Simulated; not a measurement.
Records of electronic-structure calculations.

```xyz
3
Lattice="3.712 0.000 0.000 -1.856 3.214 0.000 0.000 0.000 35.513" Properties=species:S:1:pos:R:3 subject="The 1T-CoBrI monolayer between two gates" method="plane-wave DFT, PBE-D3(BJ), built-in PAW (and 1 further level or step)" program="unnamed code" settings_of_one_run="cutoff 420 eV, 36×36×1 k-mesh, Fermi-Dirac occupations, smearing width 0.05 eV, collinear spin, 1 layers, stack 1T-CoBrI monolayer, gates two, alike, added electrons 0, PAW set soft 2, distance from the layer to a gate 4 Å, starting moments -0.01 0.94 0.03 μB" cost="10 runs, 29 min in all on 4 threads of Arm Neoverse V1, shared host (the runs of this entry)" notes="The run is spin-polarised, with a total moment of 1.00 μB a cell (absolute 1.10). The program’s warnings: xc potential rough in thin density. Spin-orbit coupling is left out, which matters for the bands of elements this heavy." gap_with_uncharged_gates="none" gate_voltage_at_15x1e13_holes_per_cm2="-4.07 V" gate_voltage_at_15x1e13_electrons_per_cm2="+3.95 V" total_capacitance_near_11p5x1e13_holes_per_cm2="5.86 µF/cm²"
I     1.856    1.071   16.350
Co    0.000    0.000   17.823
Br    0.000    2.143   19.163
```

[Logs are printed without paths, hosts, clocks, repeated set-up lines and the standing remarks that a program may print on its own settings, such as how far it seeks lower states.]

[Hosts, paths, dates, database ids (printed as entryN), source tags and the programs' standing remarks are cut or masked in the printed files.]

[Maps of the electrostatic potential energy from the program leave out the sawtooth potential of an applied field or a dipole correction, so their vacuum need not be flat; planar profiles and work functions include it.]
